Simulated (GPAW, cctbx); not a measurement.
# What do these deviations say about the bonding?

Zr2CrCu2, P4/mbm (no. 127), a = 7.1322 Å, b = 7.1322 Å, c = 3.4119 Å, α = 90.00°, β = 90.00°, γ = 90.00°.

| atom | mult. | x | y | z |
| --- | --- | --- | --- | --- |
| Zr1 | 4 | 0.3227 | 0.8227 | 0 |
| Cu1 | 4 | 0.1228 | 0.6228 | 1/2 |
| Cr1 | 2 | 1/2 | 1/2 | 1/2 |

The start was made by putting kin elements into a known structure type; the compound need not exist, or be stable, in this form.

Absolute values of the static structure factors of the conventional cell from DFT (PBE, GPAW) against free spherical atoms, in electrons:

| hkl | d (Å) | free atoms | crystal |
| --- | --- | --- | --- |
| 110 | 5.043 | 40.49 | 40.57 |
| 200 | 3.566 | 40.30 | 40.58 |
| 001 | 3.412 | 5.96 | 5.59 |
| 210 | 3.190 | 25.23 | 25.38 |
| 111 | 2.826 | 13.28 | 13.13 |
| 220 | 2.522 | 83.39 | 82.75 |
| 201 | 2.465 | 114.96 | 114.20 |
| 211 | 2.330 | 150.89 | 150.03 |
| 310 | 2.255 | 131.17 | 130.12 |
| 221 | 2.028 | 10.46 | 10.77 |

**Question.** Which way does charge move, and which reflections show it best?

Project each element's phase sum on the total phase. At low angle |F| should rise if density moves to atoms that scatter in phase and fall if it moves to atoms that scatter against it.

| hkl | Zr in phase | Cu in phase | Cr in phase | change (e) | (%) |
| --- | --- | --- | --- | --- | --- |
| 110 | +0.8 | +2.1 | -2.0 | +0.09 | +0.2 |
| 200 | +2.4 | -0.1 | -2.0 | +0.28 | +0.7 |
| 001 | -4.0 | +4.0 | +2.0 | -0.37 | -6.2 |
| 210 | +2.8 | -2.8 | 0.0 | +0.15 | +0.6 |
| 111 | +0.8 | -2.1 | +2.0 | -0.15 | -1.1 |
| 220 | +1.5 | 0.0 | +2.0 | -0.63 | -0.8 |
| 201 | +2.4 | +0.1 | +2.0 | -0.76 | -0.7 |
| 211 | +2.8 | +2.8 | 0.0 | -0.86 | -0.6 |

Low-angle reflections that set elements apart and change by more than 0.05 e: 110, 200, 001, 210, 111, 220, 201 and 211. The real-space density gives Voronoi charges Zr +0.10, Cu -0.13, Cr +0.06 e. The signs that these charges predict hold for 110, 111, 220 and 201 and fail for 200, 001, 210 and 211, so the simple rule can't give the direction here. The reflections see the density near the nuclei and the atoms' change of size and shape; Voronoi cells count what crosses the midplanes.

Wall times of the underlying runs (Zr2CrCu2), on shared hosts:

| program | run | level | atoms | k-mesh | cutoff | hardware | wall time |
| --- | --- | --- | --- | --- | --- | --- | --- |
| GPAW | relaxation | PBE, spin-polarised | 10 | 6×3×3 | 570 eV | 4 MPI ranks of Intel Xeon Platinum 8375C at 2.90GHz (Ice Lake) | 11 min |
| GPAW | SCF and density | PBE, spin-polarised | 10 | 7×4×4 | 450 eV | 4 MPI ranks of Intel Xeon Platinum 8375C at 2.90GHz (Ice Lake) | 2 min |
| cctbx | structure factors | – | – | – | – | 1 thread of Intel Xeon Platinum 8375C at 2.90GHz (Ice Lake) | 0.23 s |

Each time is that of one step. Some steps read the files of earlier runs, which need not all be listed here.
